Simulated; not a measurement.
# Stack of 2H-NbS2 under blue phosphorene, shifted by a third of the diagonal in a perpendicular field, part 3 of 4

Wanted: the out-of-plane response of the stack of 2H-NbS2 under blue phosphorene, shifted by a third of the diagonal. A positive field points along +c.

Plane-wave DFT, PBE-D3(BJ), built-in PAW.

So far. Step 7 (Atoms held, field -0.3 V/Å): The dipole is -0.114 e·Å, -0.145 e·Å from its value without field.

### 8. Response, atoms held

This step: plane-wave DFT, PBE-D3(BJ), built-in PAW; response to a field along the normal, atoms held.

The dipoles give the slope, and the difference of two potentials shows where the field is screened.

Numbers from this step:

| Property | Result |
| --- | --- |
| equivalent conductor thickness p/(ε₀AE) | 9.310 Å |
| distance between the outer atoms | 7.082 Å |

Dipole of the cell against applied field:

| applied field (V/Å) | dipole of the cell (e·Å) |
| --- | --- |
| -0.300 | -0.114 |
| -0.100 | -0.0170 |
| 0.000 | 0.0312 |
| 0.100 | 0.0794 |
| 0.500 | 0.273 |

Local field over the applied field, running mean. From the potentials at -0.1 and 0.1 V/Å; running mean over 2.5 Å. The local field over applied field by z:

z (Å), local field over applied field and a bar from the least value:
```
      4.5      0.999 ##############################
      5.0      0.997 ##############################
      5.5      0.991 ##############################
      6.0      0.974 #############################
      6.5      0.928 ############################
      7.0      0.830 #########################
      7.5      0.676 ####################
      8.0      0.500 ###############
      8.5      0.320 ##########
      9.0      0.171 #####
      9.5      0.079 ###
     10.0      0.033 #
     10.5      0.015 #
     11.0      0.010 
     11.5      0.000 
     12.0     -0.005 
     12.5      0.003 
     13.0      0.011 
     13.5      0.026 #
     14.0      0.030 #
     14.5      0.025 #
     15.0      0.029 #
     15.5      0.038 #
     16.0      0.085 ###
     16.5      0.206 ######
     17.0      0.371 ###########
     17.5      0.546 ################
     18.0      0.723 ######################
     18.5      0.863 ##########################
     19.0      0.941 ############################
     19.5      0.977 #############################
     20.0      0.991 ##############################
     20.5      0.997 ##############################
     21.0      0.999 ##############################
```

The induced electron density oscillates, so the rows of the table below give means over windows of 1 Å about each position, cut where the curve ends. Its maxima inside the range that stand out by 2 % of the span (Å: e/Å³ per V/Å): 8.1: 0.00371, 9.2: 0.00107, 10.6: 0.00154, 12.0: 4.2e-4, 13.5: 4.5e-5, 14.9: 0.00110, 16.2: 4.4e-5. Its minima: 8.9: 8.7e-4, 10.0: -0.00117, 11.1: -3.7e-4, 12.7: -6.1e-4, 14.2: -4.3e-4, 15.6: -0.00101, 17.1: -0.00376.

Electrons, planar mean, per unit field. The induced electron density by z; means over each step:

z (Å), induced electron density (e/Å³ per V/Å) and a bar from the least value:
```
        5    0.00001 ###############
        6    0.00014 ###############
        7    0.00106 ####################
        8    0.00315 ##############################
        9    0.00113 ####################
       10   -0.00027 #############
       11    0.00028 ################
       12    0.00015 ###############
       13   -0.00031 #############
       14   -0.00019 ##############
       15    0.00044 #################
       16   -0.00051 ############
       17   -0.00293 
       18   -0.00178 ######
       19   -0.00033 #############
       20   -0.00005 ##############
       21   -0.00001 ##############
```

By hand: between -0.1 and 0.1 V/Å the dipole changes by 0.09650 e·Å, a slope of 0.4825 e·Å²/V. A perfect conductor of thickness t has p = ε₀AEt, so t = 180.95 × 0.4825 / 9.378 = 9.31 Å (e/ε₀ = 180.95 V·Å, A in Å²).

The induced dipole is that of a conductor 9.31 Å thick.

### 9. Field on, atoms free, field 0.1 V/Å

This step: plane-wave DFT, PBE-D3(BJ), built-in PAW.

Now the atoms may follow the field. A weak field makes forces of meV/Å to tens of meV/Å, so the force tolerance is set well below the usual one.

input.yaml reads:

```yaml
crystal:
  lattice:
    - [3.2907154349, 0.0, 0.0]
    - [-1.6453577174, 2.8498431632, 0.0]
    - [0.0, 0.0, 25.0821980418]
  atoms:
    - { symbol: S, position: [0.3333333333, 0.6666666667, 0.3588202272] }
    - { symbol: Nb, position: [0.0, 0.0, 0.4219223277] }
    - { symbol: S, position: [0.3333333333, 0.6666666667, 0.4845385034] }
    - { symbol: P, position: [0.0, 0.0, 0.5922802184] }
    - { symbol: P, position: [0.6666666667, 0.3333333333, 0.6411797728] }
kpoints:
  mp_grid: { grid: [12, 12, 1] }
hamiltonian:
  xc: pbe
  dispersion: d3bj
scf:
  occupations: { method: fermi_dirac, width: 0.02585 }
  convergence: { dr2_threshold: 1.0e-10 }
efield:
  axis: 3
  dipole_correction: true
  ramp_position: 0.951
  ramp_width: 0.0989
  amplitude: 0.1
relax:
  f_tol: 0.001
  max_steps: 60
output:
  write_potential: true
  write_density: true
  volumetric_format: npy
```

Launch:

```console
$ dft run input.yaml --threads 4 --pin off --max-ram 6144MiB --backend cpu --events-out ev --progress --plain --runs-dir out
```

Numbers of over 12 decimals in the logs are rounded to 6 here.

The log of the run:

```text
[...]
Crystal: 5 atoms, lattice volume = 235.221 Å³
Basis set: ecut = 420 eV, 4667 PW (Γ), exchange–correlation on 48×48×360 points (8 copies of the dense FFT grid, shifted against one another)
Bands: 23, of which v1, the nominal top of the filled ones, is band 18 counted from 1 (17 counted from 0)
Symmetry: 6 space group operations
[...]
k-points: 19 of 144 (time reversal used)
[...]
SCF iter   1: F=—  HF=-7874.225930 eV  |F-HF|=—  |Δ(HF+E_count)|=         —  Δρ=4.25e-2  dr2=6.80e0  ethr=3.10e-3  p=0.049 e·Å  D=3.74e-2 V/Å  ΔV_dip=-0.94 eV  dr2_dipole=9.32e-3  V_vac-E_F(+/−)=6.90/5.64 eV  ⟨swp⟩=10.9  Hψ=3105  notcnv=0
[...]
SCF iter  13: F=-7872.524749 eV  HF=-7872.524749 eV  |F-HF|=2.11e-10  |Δ(HF+E_count)|=  8.59e-10  Δρ=5.33e-8  dr2=6.44e-12  ethr=1.00e-12  p=0.080 e·Å  D=6.15e-2 V/Å  ΔV_dip=-1.54 eV  dr2_dipole=4.98e-13  V_vac-E_F(+/−)=6.17/5.52 eV  ⟨swp⟩=8.0  Hψ=2446  notcnv=0
SCF 1 converged in 13 iterations: F = -7872.524749 eV  dr2 = 6.44e-12
[...]
relax step   1: F+E_penalty+E_count = -7872.52474903 eV  Δ(F+E_penalty+E_count) = +0.000e0 eV  max|allowed force component| = 6.308e-2 eV/Å  Δτ_max = 0.0000 Å  (13 SCF iters, accepted)
[...]
SCF iter  10: F=-7872.524955 eV  HF=-7872.524955 eV  |F-HF|=2.29e-10  |Δ(HF+E_count)|=   2.54e-9  Δρ=6.54e-8  dr2=1.81e-11  ethr=1.00e-12  p=0.079 e·Å  D=6.10e-2 V/Å  ΔV_dip=-1.53 eV  dr2_dipole=1.99e-12  V_vac-E_F(+/−)=6.21/5.54 eV  ⟨swp⟩=8.0  Hψ=2447  notcnv=0
SCF 2 converged in 10 iterations: F = -7872.524955 eV  dr2 = 1.81e-11
relax step   2: F+E_penalty+E_count = -7872.52495503 eV  Δ(F+E_penalty+E_count) = -2.060e-4 eV  max|allowed force component| = 2.803e-2 eV/Å  Δτ_max = 0.0314 Å  (10 SCF iters, accepted)
SCF iter   1: F=—  HF=-7872.525459 eV  |F-HF|=—  |Δ(HF+E_count)|=         —  Δρ=8.33e-4  dr2=1.70e-3  ethr=5.37e-5  p=0.079 e·Å  D=6.10e-2 V/Å  ΔV_dip=-1.53 eV  dr2_dipole=1.13e-4  V_vac-E_F(+/−)=6.20/5.54 eV  ⟨swp⟩=3.7  Hψ=1209  notcnv=0  defer=20
[...]
SCF iter   9: F=-7872.525083 eV  HF=-7872.525083 eV  |F-HF|=9.31e-10  |Δ(HF+E_count)|=   2.56e-9  Δρ=1.01e-7  dr2=1.71e-11  ethr=1.00e-12  p=0.080 e·Å  D=6.14e-2 V/Å  ΔV_dip=-1.54 eV  dr2_dipole=2.00e-14  V_vac-E_F(+/−)=6.19/5.54 eV  ⟨swp⟩=8.0  Hψ=2533  notcnv=0
SCF 3 converged in 9 iterations: F = -7872.525083 eV  dr2 = 1.71e-11
relax step   3: F+E_penalty+E_count = -7872.52508308 eV  Δ(F+E_penalty+E_count) = -1.280e-4 eV  max|allowed force component| = 5.991e-3 eV/Å  Δτ_max = 0.0161 Å  (9 SCF iters, accepted)
[...]
relax step   4: F+E_penalty+E_count = -7872.52508840 eV  Δ(F+E_penalty+E_count) = -5.323e-6 eV  max|allowed force component| = 2.214e-3 eV/Å  Δτ_max = 0.0024 Å  (8 SCF iters, accepted)
SCF iter   1: F=—  HF=-7872.525203 eV  |F-HF|=—  |Δ(HF+E_count)|=         —  Δρ=1.82e-5  dr2=1.77e-6  ethr=2.05e-8  p=0.080 e·Å  D=6.13e-2 V/Å  ΔV_dip=-1.54 eV  dr2_dipole=2.38e-7  V_vac-E_F(+/−)=6.20/5.54 eV  ⟨swp⟩=2.5  Hψ=1042  notcnv=0  defer=20
[...]
SCF iter   6: F=-7872.525089 eV  HF=-7872.525089 eV  |F-HF|=4.42e-10  |Δ(HF+E_count)|=  5.07e-10  Δρ=8.64e-8  dr2=4.94e-11  ethr=1.00e-12  p=0.080 e·Å  D=6.13e-2 V/Å  ΔV_dip=-1.54 eV  dr2_dipole=7.01e-12  V_vac-E_F(+/−)=6.20/5.54 eV  ⟨swp⟩=8.0  Hψ=2511  notcnv=0
SCF 5 converged in 6 iterations: F = -7872.525089 eV  dr2 = 4.94e-11
relax step   5: F+E_penalty+E_count = -7872.52508863 eV  Δ(F+E_penalty+E_count) = -2.301e-7 eV  max|allowed force component| = 3.650e-4 eV/Å  Δτ_max = 0.0004 Å  (6 SCF iters, accepted)
[...]
the band table was solved once a step of the walk had ended and its energy, with any forces and stress, was formed, with the checks that follow a solve (2920 applications of the Hamiltonian). They found nothing against the state; the energy, forces and stress were not computed again (output.eigenvalues in the input reference)
SCF converged after 6 iterations
Free energy (F): -7872.525089 eV
[...]
Internal energy: -7872.517743 eV  (E = F + TS)
E sigma→0 (E₀):  -7872.521416 eV
Entropy (-TS):   -0.007346 eV (-1.469 meV/atom)
Fermi energy:    -0.132459 eV
Dipole field:    D = 0.061326 V/Å  (p = 0.079719 e·Å, saw-weighted, corrected)
Work function:   not extracted (applied field tilts the vacuum); planar V_es + V_field profile in the machine report
[...]
--- Forces (eV/Å), atoms counted from 1 ---
  atom   1  S      0.00000000    -0.00000000     0.00012673
  atom   2  Nb    -0.00000000    -0.00000000    -0.00010497
  atom   3  S      0.00000000    -0.00000000    -0.00000616
  atom   4  P      0.00000000     0.00000000    -0.00036538
  atom   5  P      0.00000000    -0.00000000     0.00034791
  max |Σ_I F_I| component: 1.86e-6 eV/Å
--- Band table (eV; the first three rows and the last of 19) ---
  k-point 0: bands = [... 14 lower, -0.8822, -0.8822, -0.2707, 1.0756, 2.9020, 2.9020, 3.0300, 3.0535, ... 1 higher]
  k-point 1: bands = [... 14 lower, -1.2578, -1.1227, -0.2197, 0.9145, 2.8211, 2.9282, 2.9551, 3.0046, ... 1 higher]
  k-point 2: bands = [... 14 lower, -1.6384, -1.2949, -0.2064, 0.4136, 2.2654, 2.7975, 2.8217, 3.0638, ... 1 higher]
  k-point 18: bands = [... 14 lower, -2.3567, -2.0294, -1.9600, 0.4742, 1.7183, 2.2686, 3.3928, 4.1842, ... 1 higher]
--- Relaxed structure (5 steps of the walk, 5 accepted, 0 SCFs on fresh bases) ---
  F+E_penalty+E_count = -7872.52508863 eV   max|allowed force component| = 3.650e-4 eV/Å
  atoms:
    - { symbol: S, position: [0.333333, 0.666667, 0.358185] }
[...]
- { symbol: S, position: [0.333333, 0.666667, 0.484109] }
    - { symbol: P, position: [-1.4802973661453302e-17, -2.3684757860263944e-17, 0.592993] }
    - { symbol: P, position: [0.666667, 0.333333, 0.641920] }
```

Run time: 12 s. Hardware: 4 threads of Arm Neoverse V1, shared host; peak memory 0.52 GiB; 45 s of CPU time.

Relaxation path:

| step | energy less that of the first step (eV) | largest force component (eV/Å) |
| --- | --- | --- |
| 1 | 0.0000 | 0.0631 |
| 2 | -0.0002 | 0.0280 |
| 3 | -0.0003 | 0.0060 |
| 4 | -0.0003 | 0.0022 |
| 5 | -0.0003 | 0.0004 |

Forces are held to the 6 operations that the run works with; a distortion that breaks them can't arise in this run.

The atoms that moved most (Å):

```csv
atom,dx,dy,dz,length
P5,0.000,0.000,0.019,0.019
P4,0.000,0.000,0.018,0.018
S1,0.000,0.000,-0.016,0.016
S3,0.000,0.000,-0.011,0.011
Nb2,0.000,0.000,-0.010,0.010
```

The relaxed structure:

```xyz
5
Lattice="3.2907 0.0000 0.0000 -1.6454 2.8498 0.0000 0.0000 0.0000 25.0822" Properties=species:S:1:pos:R:3
S     0.0000    1.8999    8.9841
Nb    0.0000    0.0000   10.5730
S     0.0000    1.8999   12.1425
P     0.0000    0.0000   14.8736
P     1.6454    0.9499   16.1008
```

This step gave:

```
energy at zero smearing : -7872.5214 eV
dipole along the normal : 0.07972 e·Å
```

The relaxation took 5 steps and lowered the energy by 3.4e-4 eV; the largest force on the free atoms ends at 3.6e-4 eV/Å.

The dipole is 0.0797 e·Å, 0.0485 e·Å from its value without field.

### 10. Field on, atoms free, field -0.1 V/Å

The opposite sign, again from the field-free geometry; the difference of the two cancels what relaxes without a field.

input.yaml: that of step 9 with these lines changed.

```diff
@@ -24,3 +24,3 @@
   ramp_width: 0.0989
-  amplitude: 0.1
+  amplitude: -0.1
 relax:
```

The log of the run:

```text
[...]
Crystal: 5 atoms, lattice volume = 235.221 Å³
Basis set: ecut = 420 eV, 4667 PW (Γ), exchange–correlation on 48×48×360 points (8 copies of the dense FFT grid, shifted against one another)
Bands: 23, of which v1, the nominal top of the filled ones, is band 18 counted from 1 (17 counted from 0)
Symmetry: 6 space group operations
[...]
--- Relaxed structure (6 steps of the walk, 5 accepted, 0 SCFs on fresh bases) ---
  F+E_penalty+E_count = -7872.51885829 eV   max|allowed force component| = 6.172e-4 eV/Å
  atoms:
    - { symbol: S, position: [0.333333, 0.666667, 0.358040] }
[...]
- { symbol: S, position: [0.333333, 0.666667, 0.483953] }
[...]
- { symbol: P, position: [0.666667, 0.333333, 0.642179] }
[key lines of the parts left out:]
SCF converged after 8 iterations
Free energy (F): -7872.518858 eV
Fermi energy:    -0.144623 eV
Dipole field:    D = -0.013418 V/Å  (p = -0.017443 e·Å, saw-weighted, corrected)
```

Elapsed: 14 s, on 4 threads; peak memory 0.53 GiB.

The steps of the relaxation:

```csv
step,energy less that of the first step (eV),largest force component (eV/Å)
1,0.0000,0.0525
2,-0.0001,0.0413
3,-0.0004,0.0107
4,-0.0001,0.0774
5,-0.0004,0.0018
6,-0.0004,0.0006
```

Relaxation step 4 was tried and not accepted.

Forces are held to the 6 operations that the run works with; a distortion that breaks them can't arise in this run.

The atoms that moved most (Å):

```
atom     dx     dy      dz  length
  P5  0.000  0.000   0.025   0.025
  P4  0.000  0.000   0.023   0.023
  S1  0.000  0.000  -0.020   0.020
  S3  0.000  0.000  -0.015   0.015
 Nb2  0.000  0.000  -0.014   0.014
```

Final coordinates:

```xyz
5
Lattice="3.2907 0.0000 0.0000 -1.6454 2.8498 0.0000 0.0000 0.0000 25.0822" Properties=species:S:1:pos:R:3
S     0.0000    1.8999    8.9804
Nb    0.0000    0.0000   10.5685
S     0.0000    1.8999   12.1386
P     0.0000    0.0000   14.8791
P     1.6454    0.9499   16.1073
```

Numbers from this step:

| Property | Result |
| --- | --- |
| energy at zero smearing | -7872.5154 eV |
| dipole along the normal | -0.01744 e·Å |

The relaxation took 6 steps and lowered the energy by 4.4e-4 eV; the largest force on the free atoms ends at 6.2e-4 eV/Å.

The dipole is -0.0174 e·Å, -0.0486 e·Å from its value without field.

### 11. Response, atoms relaxed

This step: plane-wave DFT, PBE-D3(BJ), built-in PAW; response to a field along the normal, atoms relaxed.

The same analysis on the two relaxed runs holds the ionic part too; their mesh is coarser, so small differences from the held value can come from that.

Numbers from this step:

| Item | Value |
| --- | --- |
| equivalent conductor thickness p/(ε₀AE) | 9.374 Å |
| distance between the outer atoms | 7.127 Å |

Dipole of the cell against applied field:

```
applied field (V/Å)  dipole of the cell (e·Å)
            -0.1000                   -0.0174
             0.1000                    0.0797
```

Local field over the applied field, running mean. From the potentials at -0.1 and 0.1 V/Å; running mean over 2.5 Å. Local field over applied field against z:

| z (Å) | local field over applied field |
| --- | --- |
| 4.5 | 0.999 |
| 5.0 | 0.997 |
| 5.5 | 0.992 |
| 6.0 | 0.978 |
| 6.5 | 0.949 |
| 7.0 | 0.931 |
| 7.5 | 0.723 |
| 8.0 | 0.492 |
| 8.5 | 0.394 |
| 9.0 | 0.301 |
| 9.5 | -0.131 |
| 10.0 | -0.171 |
| 10.5 | 0.0233 |
| 11.0 | -0.120 |
| 11.5 | -0.298 |
| 12.0 | 0.0330 |
| 12.5 | 0.0711 |
| 13.0 | -0.224 |
| 13.5 | -0.0457 |
| 14.0 | 0.204 |
| 14.5 | -0.0300 |
| 15.0 | 0.225 |
| 15.5 | 0.503 |
| 16.0 | 0.257 |
| 16.5 | 0.174 |
| 17.0 | 0.478 |
| 17.5 | 0.414 |
| 18.0 | 0.468 |
| 18.5 | 0.788 |
| 19.0 | 0.922 |
| 19.5 | 0.972 |
| 20.0 | 0.990 |
| 20.5 | 0.997 |
| 21.0 | 0.999 |

The induced electron density oscillates, so the rows of the table below give means over windows of 0.5 Å about each position, cut where the curve ends. Its maxima inside the range that stand out by 2 % of the span (Å: e/Å³ per V/Å): 9.48: 5.5e-4, 11.01: 0.0258, 11.98: 0.00420, 12.82: 0.00908, 14.07: 0.00931, 15.05: 0.0101, 16.30: -0.00257. Its minima: 8.36: -0.00563, 10.03: -0.0279, 11.71: 5.1e-4, 12.26: 0.00272, 13.52: 0.00572, 14.63: 0.00354, 15.89: -0.00910, 16.86: -0.0137.

Electrons, planar mean, per unit field. Table of induced electron density by z; means over each step:

```csv
z (Å),induced electron density (e/Å³ per V/Å)
4.5,3.9e-6
5.0,1.3e-5
5.5,3.9e-5
6.0,1.2e-4
6.5,3.1e-4
7.0,6.7e-4
7.5,6.7e-4
8.0,-0.00249
8.5,-0.00400
9.0,-0.00178
9.5,-0.00183
10.0,-0.0218
10.5,-0.00380
11.0,0.0208
11.5,0.00550
12.0,0.00321
12.5,0.00495
13.0,0.00805
13.5,0.00610
14.0,0.00832
14.5,0.00486
15.0,0.00856
15.5,1.7e-4
16.0,-0.00699
16.5,-0.00563
17.0,-0.0126
17.5,-0.00707
18.0,-0.00279
18.5,-0.00101
19.0,-3.7e-4
19.5,-1.3e-4
20.0,-4.7e-5
20.5,-1.6e-5
21.0,-6.4e-6
```

The induced dipole is that of a conductor 9.37 Å thick.

(Part 3 of 4 ends here.)

[Logs are printed without paths, hosts, clocks, repeated set-up lines and the standing remarks that a program may print on its own settings, such as how far it seeks lower states.]

[Hosts, paths, dates, database ids (printed as entryN), source tags and the programs' standing remarks are cut or masked in the printed files.]

[Maps of the electrostatic potential energy from the program leave out the sawtooth potential of an applied field or a dipole correction, so their vacuum need not be flat; planar profiles and work functions include it.]
